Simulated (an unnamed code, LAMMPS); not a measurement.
# Timing tests on amorphous Si0.5Ge0.5 (400 atoms), part 2 of 2

Aim: time one geometry of amorphous Si0.5Ge0.5 (400 atoms) on more and more threads.

unnamed code; Kohn-Sham DFT, PBE, PAW (set soft_2), plane waves.

The cell: 200 Si and 200 Ge. The quench rate of 50 K/ps is many orders above laboratory rates. The network of bonds at the start is that of the classical potential that made the cell. Sampling is at Γ alone, for a cell whose shortest periodic width is 21 Å.

So far. Step 5 (Plane waves, 16 threads): On 16 threads the run takes 2.90 times as long as on 56, with the same forces.

## Step 6: Support functions, all threads

The same test is made in the other basis, again starting from the most threads.

This step: Kohn-Sham DFT, PBE, PAW (set soft_2), localised support functions (medium) (unnamed code).

Contents of input.yaml:

```yaml
crystal:
  lattice:
    - [20.5433, 0.0, 0.0]
    - [0.0, 20.5433, 0.0]
    - [0.0, 0.0, 20.5433]
  atoms:
    [... the 400 atom lines of step 3 ...]
kpoints:
  mp_grid: { grid: [1, 1, 1] }
hamiltonian:
  xc: pbe
scf:
  occupations: { method: gaussian, width: 0.05 }
  eigensolver: { kind: { support_functions: { accuracy: medium } } }
  mixing: { beta: 0.4 }
  max_iter: 150
output:
  forces: true
```

Started as:

```
dft run input.yaml --threads 56 --pin off --max-ram 81920MiB --backend cpu --events-out ev --progress --plain --runs-dir out
```

Numbers of over 12 decimals in the logs are rounded to 6 here.

The program printed:

```text
Warning: scf.eigensolver.kind.support_functions: disabling space-group detection — the functions' gradient is summed over unrotated k-points, so no spatial operation reduces the k-mesh or symmetrises the density; time reversal is kept, so that k and −k are solved as one point where they differ and the mesh holds both, and exact exchange and, on two spinor components, a DFT+U term hold to it where the run has them: [...]
settings of this run that can trade accuracy for cost: scf.eigensolver.kind.support_functions [...]
[...]
Crystal: 400 atoms, lattice volume = 8669.831 Å³
Basis set: ecut = 420 eV, 169437 PW (Γ), exchange–correlation on 288×288×288 points (8 copies of the dense FFT grid, shifted against one another)
Bands: 2160, of which v1, the nominal top of the filled ones, is band 1800 counted from 1 (1799 counted from 0)
Symmetry: 1 space group operations
k-points: 1
[...]
Eigensolver: Support functions (medium, 90×90×90 points, laid for a spacing of at most 0.228497 Å, radius 4.149036 Å, 2 species' potentials softened for the grid, 2 wholly corrected for its errors in the mean over positions, 2 with the egg-box correction, energy correction by stochastic trace)
[...]
SCF iter   1: F=—  HF=-985965.582274 eV  |F-HF|=—  |Δ(HF+E_count)|=         —  Δρ=3.10e-2  dr2=2.25e2  ethr=1.00e-1
[...]
SCF iter  15: F=-986039.753229 eV  HF=-986039.753230 eV  |F-HF|=4.80e-7  |Δ(HF+E_count)|=   7.74e-7  Δρ=2.87e-6  dr2=1.34e-6  ethr=1.31e-10
SCF 1 converged in 15 iterations: F = -986039.889258 eV  dr2 = 1.34e-6
[...]
SCF converged after 15 iterations
Stability not checked: this state was not tested for a lower state beside it, because the mixer in use, unlike msr1, does not test its closes by its own steps (another_mixer; see scf.mixing.algorithm and scf.lower_state_search)
Free energy (F): -986039.889258 eV
[...]
Internal energy: -986039.731783 eV  (E = F + TS)
E sigma→0 (E₀):  -986039.810521 eV
Entropy (-TS):   -0.157475 eV (-0.394 meV/atom)
Fermi energy:    7.268430 eV
[...]
--- Forces (eV/Å), atoms counted from 1 ---
  atom   1  Si     0.15563267    -0.04079124     0.17372433
  atom   2  Si    -0.11064885     0.15736318    -0.14084846
  atom   3  Si    -0.43413791     0.10366221     0.15640207
  atom   4  Si    -0.04441953     0.08951525    -0.11504680
  atom   5  Si    -0.20876519    -0.35356206    -0.27234687
  atom   6  Si    -0.17187237    -0.30737012     0.27372432
  atom   7  Si     0.28880635    -0.18343615     0.25474848
  atom   8  Si    -0.11867281     0.04945335    -0.33782842
  atom   9  Si    -0.08435015     0.24155459    -0.21825883
  atom  10  Si     0.16065269    -0.29190049    -0.31836027
  atom  11  Si    -0.25495552     0.25828025     0.40431190
  atom  12  Si    -0.01261383    -0.01460025    -0.00287904
  atom  13  Si    -0.21957926     0.26213833     0.21836351
  atom  14  Si    -0.09828568     0.23688694    -0.21089882
[...]
atom 399  Ge    -0.17593884     0.00319228     0.08348248
  atom 400  Ge    -0.07243001    -0.23031033     0.09001485
  max |Σ_I F_I| component: 6.60e-3 eV/Å
--- Band table (eV) ---
[...]
guard bands above this table: 312 of the run's 2160 bands (output.publish_guard_bands: true publishes all)
[...]
```

The job ended after 3.2 min (56 threads of Arm Neoverse N1, host not shared; peak memory 12 GiB; 2.2 h of CPU time).

The program notes that the band table was not solved further than the SCF left it and it switched symmetry off.

The run gave:

| Item | Value |
| --- | --- |
| free energy | -986039.8893 eV |
| free energy per atom | -2465.0997 eV/atom |
| SCF cycles | 15 |
| r.m.s. force component | 0.2532 eV/Å |
| longest force | 1.271 eV/Å |
| Fermi energy | 7.268 eV |
| levels partly filled by over 2 per cent | 9 |

The r.m.s. force component of 0.25 eV/Å sets the scale for the differences below.

## Step 7: Support functions, 32 threads

The same input is run on another number of threads.

input.yaml is that of step 6.

Started as:

```
dft run input.yaml --threads 32 --pin off --max-ram 81920MiB --backend cpu --events-out ev --progress --plain --runs-dir out
```

Elapsed: 4.9 min, on 32 threads; peak memory 12 GiB; 2 h of CPU time.

It converged in 15 SCF cycles; the log is left out.

On 32 threads the run takes 1.55 times as long as on 56, with the same forces.

## Step 8: Support functions, 16 threads

The same input is run on another number of threads.

input.yaml is that of step 7.

Started as:

```
dft run input.yaml --threads 16 --pin off --max-ram 81920MiB --backend cpu --events-out ev --progress --plain --runs-dir out
```

The program printed:

```text
[...]
Crystal: 400 atoms, lattice volume = 8669.831 Å³
Basis set: ecut = 420 eV, 169437 PW (Γ), exchange–correlation on 288×288×288 points (8 copies of the dense FFT grid, shifted against one another)
Bands: 2160, of which v1, the nominal top of the filled ones, is band 1800 counted from 1 (1799 counted from 0)
Symmetry: 1 space group operations
k-points: 1
[...]
SCF iter   1: F=—  HF=-985965.582274 eV  |F-HF|=—  |Δ(HF+E_count)|=         —  Δρ=3.10e-2  dr2=2.25e2  ethr=1.00e-1
[...]
SCF iter  14: F=—  HF=-986039.753231 eV  |F-HF|=—  |Δ(HF+E_count)|=   5.66e-3  Δρ=6.44e-6  dr2=4.70e-6  ethr=5.41e-10  κ⁻¹=4.7e-6(r=7)
SCF iter  15: F=-986039.753229 eV  HF=-986039.753230 eV  |F-HF|=4.80e-7  |Δ(HF+E_count)|=   7.74e-7  Δρ=2.87e-6  dr2=1.34e-6  ethr=1.31e-10
SCF 1 converged in 15 iterations: F = -986039.889258 eV  dr2 = 1.34e-6
[...]
SCF converged after 15 iterations
[...]
Free energy (F): -986039.889258 eV
[...]
Internal energy: -986039.731783 eV  (E = F + TS)
E sigma→0 (E₀):  -986039.810521 eV
Entropy (-TS):   -0.157475 eV (-0.394 meV/atom)
Fermi energy:    7.268430 eV
[...]
Σ components = -986039.889258   (vs F -986039.889258, Δ=0.00e0)
--- Forces (eV/Å), atoms counted from 1 ---
  atom   1  Si     0.15563267    -0.04079124     0.17372433
  atom   2  Si    -0.11064885     0.15736318    -0.14084846
  atom   3  Si    -0.43413791     0.10366221     0.15640207
  atom   4  Si    -0.04441953     0.08951525    -0.11504680
[...]
atom 400  Ge    -0.07243001    -0.23031033     0.09001485
  max |Σ_I F_I| component: 6.60e-3 eV/Å
--- Band table (eV) ---
[...]
```

It took 7.8 min on 16 threads; peak memory 11 GiB.

On 16 threads the run takes 2.47 times as long as on 56, with the same forces.

## Step 9: Support functions, 8 threads

The same input is run on another number of threads.

input.yaml is that of step 8.

Started as:

```
dft run input.yaml --threads 8 --pin off --max-ram 81920MiB --backend cpu --events-out ev --progress --plain --runs-dir out
```

The program printed:

```text
[...]
Crystal: 400 atoms, lattice volume = 8669.831 Å³
Basis set: ecut = 420 eV, 169437 PW (Γ), exchange–correlation on 288×288×288 points (8 copies of the dense FFT grid, shifted against one another)
Bands: 2160, of which v1, the nominal top of the filled ones, is band 1800 counted from 1 (1799 counted from 0)
Symmetry: 1 space group operations
k-points: 1
[...]
SCF iter   1: F=—  HF=-985965.582274 eV  |F-HF|=—  |Δ(HF+E_count)|=         —  Δρ=3.10e-2  dr2=2.25e2  ethr=1.00e-1
[...]
SCF iter  14: F=—  HF=-986039.753231 eV  |F-HF|=—  |Δ(HF+E_count)|=   5.66e-3  Δρ=6.44e-6  dr2=4.70e-6  ethr=5.41e-10  κ⁻¹=4.7e-6(r=7)
SCF iter  15: F=-986039.753229 eV  HF=-986039.753230 eV  |F-HF|=4.80e-7  |Δ(HF+E_count)|=   7.74e-7  Δρ=2.87e-6  dr2=1.34e-6  ethr=1.31e-10
SCF 1 converged in 15 iterations: F = -986039.889258 eV  dr2 = 1.34e-6
[...]
SCF converged after 15 iterations
[...]
Free energy (F): -986039.889258 eV
[...]
Internal energy: -986039.731783 eV  (E = F + TS)
E sigma→0 (E₀):  -986039.810521 eV
Entropy (-TS):   -0.157475 eV (-0.394 meV/atom)
Fermi energy:    7.268430 eV
[...]
Σ components = -986039.889258   (vs F -986039.889258, Δ=0.00e0)
--- Forces (eV/Å), atoms counted from 1 ---
  atom   1  Si     0.15563267    -0.04079124     0.17372433
  atom   2  Si    -0.11064885     0.15736318    -0.14084846
  atom   3  Si    -0.43413791     0.10366221     0.15640207
  atom   4  Si    -0.04441953     0.08951525    -0.11504680
[...]
atom 400  Ge    -0.07243001    -0.23031033     0.09001485
  max |Σ_I F_I| component: 6.60e-3 eV/Å
--- Band table (eV) ---
[...]
```

It took 15 min on 8 threads; peak memory 11 GiB.

On 8 threads the run takes 4.72 times as long as on 56, with the same forces.

## Step 10: Speed-up, plane waves

On Arm Neoverse N1, host not shared:

| threads | wall time (s) | speed-up over 16 threads | efficiency (%) | CPU time (s) | memory (GiB) |
| --- | --- | --- | --- | --- | --- |
| 16 | 538 | 1 | 100 | 8443 | 30 |
| 32 | 288 | 1.87 | 94 | 8846 | 31 |
| 56 | 186 | 2.90 | 83 | 9780 | 32 |

## Step 11: Speed-up, support functions

On Arm Neoverse N1, host not shared:

| threads | wall time (s) | speed-up over 8 threads | efficiency (%) | CPU time (s) | memory (GiB) |
| --- | --- | --- | --- | --- | --- |
| 8 | 897 | 1 | 100 | 6857 | 11 |
| 16 | 470 | 1.91 | 95 | 6919 | 11 |
| 32 | 295 | 3.05 | 76 | 7299 | 12 |
| 56 | 190 | 4.72 | 67 | 8068 | 12 |

## Step 12: What came out

```yaml
free_energy_per_atom: -2465.0989 eV/atom
r_m_s_force_component: 0.2532 eV/Å
wall_time_of_the_7_dft_runs: 48 min
```

What this shows: With plane waves, 56 threads run 2.9 times as fast as 16, an efficiency of 83 %; a fit to Amdahl's form leaves about 42 s that more threads don't shorten. The forces don't change with the thread count. With support functions, 56 threads run 4.7 times as fast as 8, an efficiency of 67 %; a fit to Amdahl's form leaves about 77 s that more threads don't shorten. The forces don't change with the thread count.

Caveats: The geometry was minimised with a classical potential after classical dynamics and isn't relaxed at this level: its force components are 0.25 eV/Å r.m.s.

[Logs are printed without paths, hosts, clocks, repeated set-up lines and the standing remarks that a program may print on its own settings, such as how far it seeks lower states.]

[Hosts, paths, dates, database ids (printed as entryN), source tags and the programs' standing remarks are cut or masked in the printed files.]
